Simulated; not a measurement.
## Lattice dynamics of LiCaCl3 (model cell, started as cubic perovskite with Ca in the octahedra)

Wanted: vibrations and spectra of LiCaCl3 (model cell, started as cubic perovskite with Ca in the octahedra); the cell is already relaxed. After the zone centre comes a 2×2×2 q mesh on a 4×4×4 k mesh.

Program: an electronic-structure code. Level of theory: DFT PBEsol, scalar-relativistic, plane waves, PAW; PAW set soft_1. Results are calculated unless marked as measured.

The structure was built from a prototype and need not be the compound's stable phase.

## Step 1: Starting point

Symmetry: Pm-3m, No. 221, cubic system. Conventional cell: a = 5.267 Å, b = 5.267 Å, c = 5.267 Å, α = 90.00°, β = 90.00°, γ = 90.00°. Nearest to Li lie 12 Cl at 3.72 Å. Nearest to Ca lie 6 Cl at 2.63 Å. Nearest to Cl lie 2 Ca at 2.63 Å. Farther neighbours and most contacts between anions are not listed.

Coordinates:

```cif
data_structure
_symmetry_space_group_name_H-M 'P 1'
_symmetry_Int_Tables_number 1
_cell_length_a 5.2669
_cell_length_b 5.2669
_cell_length_c 5.2669
_cell_angle_alpha 90.000
_cell_angle_beta 90.000
_cell_angle_gamma 90.000
_cell_volume 146.11
loop_
_atom_site_label
_atom_site_type_symbol
_atom_site_fract_x
_atom_site_fract_y
_atom_site_fract_z
_atom_site_occupancy
Li1 Li 0.00000 0.00000 0.00000 1
Ca2 Ca 0.50000 0.50000 0.50000 1
Cl3 Cl 0.50000 0.50000 0.00000 1
Cl4 Cl 0.50000 0.00000 0.50000 1
Cl5 Cl 0.00000 0.50000 0.50000 1
```

## Step 2: Linear response at the zone centre

The cell comes from relaxations at this level that are not shown. The zone centre comes first: it holds the modes that light can see, as far as symmetry allows. The response to a homogeneous field gives the Born charges and the dielectric tensor.

input.yaml reads:

```yaml
crystal:
  lattice:
    - [5.2669287819, 0.0, 0.0]
    - [0.0, 5.2669287819, 0.0]
    - [0.0, 0.0, 5.2669287819]
  atoms:
    - { symbol: Li, position: [0.0, 0.0, 0.0] }
    - { symbol: Ca, position: [0.5, 0.5, 0.5] }
    - { symbol: Cl, position: [0.5, 0.5, 0.0] }
    - { symbol: Cl, position: [0.5, 0.0, 0.5] }
    - { symbol: Cl, position: [0.0, 0.5, 0.5] }
kpoints:
  mp_grid: { grid: [4, 4, 4] }
hamiltonian:
  xc: pbesol
  pseudopotentials: { kind: paw, paw: { folder: soft_1 }, xc_functional: pbe }
scf:
  occupations: { method: fixed }
output:
  eigenvalues: true
phonons:
  method: dfpt
  dielectric: true
  rigid_motions: translations
```

The run is started by

```sh
> dft run input.yaml --threads 4 --pin off --max-ram 16384MiB --backend cpu --events-out ev --progress --plain --runs-dir out
```

Numbers of over 12 decimals in the logs are rounded to 6 here.

What it wrote:

```text
Engine: dft, aarch64-unknown-linux-gnu
Pseudopotentials: kind: paw
Pseudopotential: Li, paw, valence charge 3, recommended cutoff 420 eV (normal), soft_1/Li.paw
Pseudopotential: Ca, paw, valence charge 10, recommended cutoff 420 eV (normal), soft_1/Ca.paw
Pseudopotential: Cl, paw, valence charge 7, recommended cutoff 420 eV (normal), soft_1/Cl.paw
Functional definition: PBEsol
  exchange = pbesol_x
  correlation = pbesol_c
Crystal: 5 atoms, lattice volume = 146.107 Å³
Basis set: ecut = 420 eV, 2897 PW (Γ), exchange–correlation on 72×72×72 points (8 copies of the dense FFT grid, shifted against one another)
Bands: 22, of which v1, the nominal top of the filled ones, is band 17 counted from 1 (16 counted from 0)
Symmetry: 48 space group operations
k-points: 30 of 64 (irreducible under 2 space group operations, time reversal used)
Non-local potential: Li, projectors of the file, l = 0: 3, l = 1: 2, l = 2: 1
Non-local potential: Ca, projectors of the file, l = 0: 3, l = 1: 2, l = 2: 2
Non-local potential: Cl, projectors of the file, l = 0: 2, l = 1: 2, l = 2: 1
PAW form: soft (Blöchl's): semilocal exchange-correlation on the pseudo side does not see the compensation charge
PAW frozen core: Ca, regenerated for the run's functional, and the local potential with it (the file was generated under x = pbe(κ = 0.804, μ = 0.219515), c = pbe(β = 0.066725))
PAW frozen core: Cl, regenerated for the run's functional, and the local potential with it (the file was generated under x = pbe(κ = 0.804, μ = 0.219515), c = pbe(β = 0.066725))
PAW one-centre angular grid: Li, 110 points (default); XC on 64 Gauss nodes
PAW one-centre angular grid: Ca, 110 points (default); XC on 64 Gauss nodes
PAW one-centre angular grid: Cl, 110 points (default); XC on 64 Gauss nodes
Initial density: superposition of atomic densities (chi_scale 0.1, normalization cell), built separately for each of the 2 bonded fragments (scf.initial_density.interfragment_charge_transfer: auto; true builds it for the cell as a whole; a typed value also counts as a typed key of the start: scf.initial_density.chi_scale says what that changes, if anything)
Initial wavefunctions: pseudopotential atomic-orbital guess
Functional: x = pbesol(κ = 0.804, μ = 0.123457), c = pbesol(β = 0.046)
SCF iter   1: F=—  HF=-5191.874420 eV  |F-HF|=—  |Δ(HF+E_count)|=         —  Δρ=4.99e-2  dr2=9.18e0  ethr=3.10e-3  ⟨swp⟩=6.1  Hψ=3438  notcnv=0  defer=69
preconditioner: auto → Resta (q_TF=auto, 2.140 Å⁻¹)  ε∞=4.4  [insulator: Δε(μ)=2.151 eV  Ē_g=8.149 eV  n_scr=26 (ndim 8)  ℏωp=15.0 eV  f_vac=0.000  ε∞_Penn≈4.4]
SCF iter   2: F=—  HF=-5189.180221 eV  |F-HF|=—  |Δ(HF+E_count)|=    2.69e0  Δρ=1.62e-2  dr2=1.58e0  ethr=3.10e-3  ⟨swp⟩=4.7  Hψ=1952  notcnv=0  defer=56
SCF iter   3: F=—  HF=-5188.630435 eV  |F-HF|=—  |Δ(HF+E_count)|=   5.50e-1  Δρ=7.89e-3  dr2=4.21e-1  ethr=3.10e-3  ⟨swp⟩=3.8  Hψ=1387  notcnv=0  defer=60
SCF iter   4: F=—  HF=-5188.477100 eV  |F-HF|=—  |Δ(HF+E_count)|=   1.53e-1  Δρ=2.07e-3  dr2=2.17e-2  ethr=1.24e-3  ⟨swp⟩=3.9  Hψ=1379  notcnv=0  defer=66
SCF iter   5: F=—  HF=-5188.481008 eV  |F-HF|=—  |Δ(HF+E_count)|=   3.91e-3  Δρ=7.85e-4  dr2=1.93e-3  ethr=6.39e-5  ⟨swp⟩=3.6  Hψ=1236  notcnv=0  defer=86
SCF iter   6: F=—  HF=-5188.482092 eV  |F-HF|=—  |Δ(HF+E_count)|=   1.08e-3  Δρ=1.60e-4  dr2=5.49e-5  ethr=5.68e-6  ⟨swp⟩=3.7  Hψ=1153  notcnv=0  defer=87
SCF iter   7: F=—  HF=-5188.482157 eV  |F-HF|=—  |Δ(HF+E_count)|=   6.44e-5  Δρ=2.97e-5  dr2=2.66e-6  ethr=1.61e-7  ⟨swp⟩=2.1  Hψ=1108  notcnv=0  defer=80
SCF iter   8: F=—  HF=-5188.482160 eV  |F-HF|=—  |Δ(HF+E_count)|=   3.45e-6  Δρ=6.99e-6  dr2=1.15e-7  ethr=7.83e-9  ⟨swp⟩=2.1  Hψ=1113  notcnv=0  defer=67
SCF iter   9: F=—  HF=-5188.482160 eV  |F-HF|=—  |Δ(HF+E_count)|=   2.84e-7  Δρ=1.59e-6  dr2=5.81e-9  ethr=3.39e-10  ⟨swp⟩=2.0  Hψ=1058  notcnv=0  defer=66
SCF iter  10: F=—  HF=-5188.482160 eV  |F-HF|=—  |Δ(HF+E_count)|=   1.55e-8  Δρ=3.88e-7  dr2=2.45e-10  ethr=1.71e-11  ⟨swp⟩=2.0  Hψ=1114  notcnv=0  defer=67
SCF iter  11: F=-5188.482160 eV  HF=-5188.482160 eV  |F-HF|=2.00e-11  |Δ(HF+E_count)|=   1.06e-9  Δρ=9.24e-8  dr2=1.15e-11  ethr=1.00e-12  ⟨swp⟩=16.2  Hψ=5488  notcnv=0
SCF 1 converged in 11 iterations: F = -5188.482160 eV  dr2 = 1.15e-11
  greatest PAW one-centre occupation: 0.999 electrons in one spin orbital (limit 2), on the Li atom at site 0 (counted from 0), in its partial waves of l = 0
DFPT response loops at Γ: preconditioner auto → none (the input reference at scf.mixing.eps_inf says where Resta's filter doesn't serve); β = 0.50; Broyden in place of MSR1
── the response to a field inside a basis, on 4×4×4 k-points: an SCF that follows is theirs, and a resumed run solves both again ──
Bands: 18, of which v1, the nominal top of the filled ones, is band 17 counted from 1 (16 counted from 0)
k-points: 4 of 64
Initial density: handed on by an earlier stage of this run
Initial wavefunctions: pseudopotential atomic-orbital guess (no wavefunctions were taken with the density)
Eigensolver: Dense (4 Hₖ)
SCF iter   1: F=—  HF=-5188.476284 eV  |F-HF|=—  |Δ(HF+E_count)|=         —  Δρ=8.58e-5  dr2=1.87e-6  ethr=1.00e-1
preconditioner: auto → Resta (q_TF=auto, 2.140 Å⁻¹)  ε∞=3.8  [insulator: Δε(μ)=4.247 eV  Ē_g=9.036 eV  n_scr=26 (ndim 8)  ℏωp=15.0 eV  f_vac=0.177  ε∞_Penn≈3.8]
SCF iter   2: F=—  HF=-5188.476287 eV  |F-HF|=—  |Δ(HF+E_count)|=   2.42e-6  Δρ=4.52e-5  dr2=5.58e-7  ethr=5.51e-9
SCF iter   3: F=-5188.476288 eV  HF=-5188.476288 eV  |F-HF|=2.56e-9  |Δ(HF+E_count)|=   1.01e-6  Δρ=1.61e-6  dr2=3.41e-9  ethr=1.64e-9
SCF 1 converged in 3 iterations: F = -5188.476288 eV  dr2 = 3.41e-9
DFPT response loops at Γ: mixed as the last ones told, above
SCF converged after 11 iterations
Free energy (F): -5188.482160 eV
Harris-Foulkes:  -5188.482160 eV  (|F-HF|=2.00e-11)
Internal energy: -5188.482160 eV  (E = F + TS)
E sigma→0 (E₀):  -5188.482160 eV
Fermi energy:    0.561177 eV
--- Per-component energies (eV) ---
  E_band       = -358.077594
  E_kinetic    = 728.172865
  E_local      = -2141.323539  (includes V_loc(G=0)·N_el)
  E_nonlocal   = 166.028249
  E_hartree    = 752.998435
  E_xc         = -455.164275
  E_vxc        = -518.281108  (∫ρ·V_xc dr)
  E_paw        = -2791.342216  (= ΣΔE_a)
  E_vpaw       = -98.671465  (= ΣTr[D̂ρ^β])
  E_aug_tail   = 0.000570  (compensation charges beyond the density's cutoff)
  E_ewald      = -1448.206341
  E_core_change = 0.354091  (= ΣΔE_core)
  E_smearing   = -0.000000  (= −TS)
  E_closure    = 0.000000  (closes the sum)
  Σ components = -5188.482160   (vs F -5188.482160, Δ=0.00e0)
--- Band table (eV; the first three rows and the last of 30) ---
  k-point 0: bands = [... 13 lower, -0.0198, 0.2452, 0.2452, 0.2452, 4.2989, 6.1993, 6.1993, 6.1993, ... 1 higher]
  k-point 1: bands = [... 13 lower, -0.1766, -0.0913, 0.1843, 0.1843, 4.8425, 6.2515, 6.6854, 6.6854, ... 1 higher]
  k-point 2: bands = [... 13 lower, -0.4351, -0.1600, 0.1688, 0.1688, 5.8938, 6.1255, 6.3063, 7.1887, ... 1 higher]
  k-point 29: bands = [... 13 lower, -0.9588, 0.5612, 0.5612, 0.5612, 5.2637, 8.2524, 8.2524, 8.2524, ... 1 higher]
--- Phonons (Γ-DFPT): 4 representative perturbations + reference, on 30 of 64 k-points (Σ response iterations 12) ---
  k mesh reduced under 2 symmetry operations, with k and −k counted as one. Each operation leaves every solved perturbation unchanged. A smaller set is not considered because the run solves the response to a homogeneous field
  ASR residual: 1.296e-4 → 0.000e0 eV/Å²; symmetrization residual: 7.015e-7 eV/Å²
  ASR residual per site (eV/Å²): 4.15e-5 5.99e-5 1.30e-4 1.30e-4 1.30e-4
  Γ frequencies (cm⁻¹): -180.68 -180.68 -180.68 -42.12 -42.12 -42.12 0.00 0.00 0.00 105.76 105.76 105.76 301.03 301.03 301.03
  ε∞ (high-frequency dielectric tensor):
        2.636342    -0.000000     0.000000
       -0.000000     2.636342     0.000000
        0.000000     0.000000     2.636342
  softest optical mode at Γ: -180.68 cm⁻¹; the repairs (sum rule, projections) moved no ω² at Γ by more than (1.43 cm⁻¹)²
  Born effective charges Z* (e; rows j = field, columns β = displacement):
    site 0:
         1.34678    0.00000    0.00000
         0.00000    1.34678    0.00000
        -0.00000    0.00000    1.34678
    site 1:
         2.37428    0.00000    0.00000
         0.00000    2.37428    0.00000
        -0.00000    0.00000    2.37428
    site 2:
        -0.87758    0.00000    0.00000
        -0.00000   -0.87758    0.00000
        -0.00000    0.00000   -1.96589
    site 3:
        -0.87758    0.00000    0.00000
         0.00000   -1.96589    0.00000
         0.00000    0.00000   -0.87758
    site 4:
        -1.96589   -0.00000   -0.00000
        -0.00000   -0.87758    0.00000
        -0.00000    0.00000   -0.87758
  Z* charge neutrality: 7.311e-3 e pre-enforcement
  solved inside a basis spanned on kpoints, on 4×4×4 k-points, its susceptibility summed on 8×8×8: ε∞ is read to err by 5.7e-3, Z* by 1.3e-2 e (field_mesh: kpoints solves on kpoints); Z* is corrected for what the basis lacks
  optical modes at Γ without the LO–TO term, one row a degenerate level:
      ω (cm⁻¹)  modes    IR ((D/Å)²/amu)
       -180.68      3            21.8662
        -42.12      3             0.0000
        105.76      3             0.5986
        301.03      3            15.9122
  optical modes at Γ + LO–TO along q̂ = [1.0000, 0.0000, 0.0000]:
      ω (cm⁻¹)  modes    IR ((D/Å)²/amu)
       -180.68      2            14.5774
        -59.55      1             3.2213
        -42.12      3             0.0000
        105.76      2             0.3991
        115.67      1             0.7129
        301.03      2            10.6081
        360.77      1             8.8581
  optical modes at Γ + LO–TO along q̂ = [0.0000, 1.0000, 0.0000]:
      ω (cm⁻¹)  modes    IR ((D/Å)²/amu)
       -180.68      2            14.5774
        -59.55      1             3.2213
        -42.12      3             0.0000
        105.76      2             0.3991
        115.67      1             0.7129
        301.03      2            10.6081
        360.77      1             8.8581
  optical modes at Γ + LO–TO along q̂ = [0.0000, 0.0000, 1.0000]:
      ω (cm⁻¹)  modes    IR ((D/Å)²/amu)
       -180.68      2            14.5774
        -59.55      1             3.2213
        -42.12      3             0.0000
        105.76      2             0.3991
        115.67      1             0.7129
        301.03      2            10.6081
        360.77      1             8.8581
```

It took 22 s on 4 threads of Arm Neoverse V1, shared host; peak memory 0.73 GiB; 80 s of CPU time.

The column dr2 measures how far the density is from self-consistency, as an energy; F and HF (Harris–Foulkes) agree once it is small.

A gap read on the k-mesh alone can miss the band edges.

This step gave:

| Property | Result |
| --- | --- |
| gap on the k-mesh | 3.738 eV |
| volume per atom | 29.22 Å³ |
| sum-rule residual before enforcement | 1.30e-4 eV/Å² |
| miss of the charge sum rule | 0.007311 e |
| estimated error of the dielectric tensor | 0.005700 |
| estimated error of the Born charges | 0.01350 e |
| point group | m-3m |
| highest optical mode at the zone centre (no LO-TO term) | 301.0 cm⁻¹ |
| lowest optical zone-centre mode | -180.7 cm⁻¹ |
| mean high-frequency dielectric constant | 2.636 |
| largest Born charge (third of the trace) | 2.374 e |
| top of the zone-centre spectrum with the field | 360.8 cm⁻¹ |

Without the LO-TO term. Patterns of degenerate modes are one choice out of their space. Modes at Γ, with each element's share of the kinetic energy (negative means imaginary):

| mode | frequency (cm⁻¹) | symmetry | Li % | Ca % | Cl % |
| --- | --- | --- | --- | --- | --- |
| 1 | -180.7 | T1u | 89 | 0 | 11 |
| 2 | -180.7 | T1u | 89 | 0 | 11 |
| 3 | -180.7 | T1u | 89 | 0 | 11 |
| 4 | -42.1 | T2u | 0 | 0 | 100 |
| 5 | -42.1 | T2u | 0 | 0 | 100 |
| 6 | -42.1 | T2u | 0 | 0 | 100 |
| 7 | 0.0 | acoustic | 5 | 26 | 69 |
| 8 | 0.0 | acoustic | 5 | 26 | 69 |
| 9 | 0.0 | acoustic | 5 | 26 | 69 |
| 10 | 105.8 | T1u | 7 | 35 | 58 |
| 11 | 105.8 | T1u | 7 | 35 | 58 |
| 12 | 105.8 | T1u | 7 | 35 | 58 |
| 13 | 301.0 | T1u | 0 | 38 | 62 |
| 14 | 301.0 | T1u | 0 | 38 | 62 |
| 15 | 301.0 | T1u | 0 | 38 | 62 |

Displacements in mode 2 (-180.7 cm⁻¹), the largest set to 1:
```
Li1  0.00 -0.29  1.00
Ca2  0.00 -0.01  0.02
Cl3  0.00  0.03  0.01
Cl4  0.00  0.00 -0.11
Cl5  0.00  0.03 -0.11
```

Displacements in mode 14 (301.0 cm⁻¹), the largest set to 1:
```
Li1  0.00  0.00 -0.04
Ca2  0.00  0.03 -0.75
Cl3  0.00  0.00  1.00
Cl4  0.00 -0.04 -0.07
Cl5  0.00  0.00 -0.07
```

Optical modes at the zone centre, without and with the macroscopic field of the longitudinal modes; each column is sorted by frequency, so a row need not hold one and the same mode. Modes with and without the field, by row:

| rank among optical modes | no field (cm⁻¹) | q along (1, 0, 0) (cm⁻¹) |
| --- | --- | --- |
| 1 | -180.7 | -180.7 |
| 2 | -180.7 | -180.7 |
| 3 | -180.7 | -59.5 |
| 4 | -42.1 | -42.1 |
| 5 | -42.1 | -42.1 |
| 6 | -42.1 | -42.1 |
| 7 | 105.8 | 105.8 |
| 8 | 105.8 | 105.8 |
| 9 | 105.8 | 115.7 |
| 10 | 301 | 301 |
| 11 | 301 | 301 |
| 12 | 301 | 360.8 |

Born charge (rows field, columns displacement) (e), principal values of the symmetric part by kind of site:

| atom | atoms with these values | low | middle | high | mean |
| --- | --- | --- | --- | --- | --- |
| Li1 | 1 | 1.35 | 1.35 | 1.35 | 1.35 |
| Ca2 | 1 | 2.37 | 2.37 | 2.37 | 2.37 |
| Cl3 | 3 | -1.97 | -0.88 | -0.88 | -1.24 |

In full for Li1:

```
1.35 0.00 0.00
0.00 1.35 0.00
0.00 0.00 1.35
```

High-frequency dielectric tensor:

```
2.64 0.00 0.00
0.00 2.64 0.00
0.00 0.00 2.64
```

Transverse modes; imaginary modes are left out. Infrared lines, with heights relative to the strongest:

| position (cm⁻¹) | label | relative intensity |
| --- | --- | --- |
| 106 | T1u | 3.8 |
| 301 | T1u | 100 |

Before it was imposed, the acoustic sum rule was missed by 1.3e-4 eV/Å² and the charge sum rule by 0.0073 e. Small misses are needed for a sound result but don't prove that mesh and cutoff are converged. The lowest optical mode is imaginary, 180.7i cm⁻¹, so the energy falls along it.

(Part 1 of 2 ends here.)

[Logs are printed without paths, hosts, clocks, repeated set-up lines and the standing remarks that a program may print on its own settings, such as how far it seeks lower states.]

[Hosts, paths, dates, database ids (printed as entryN), source tags and the programs' standing remarks are cut or masked in the printed files.]
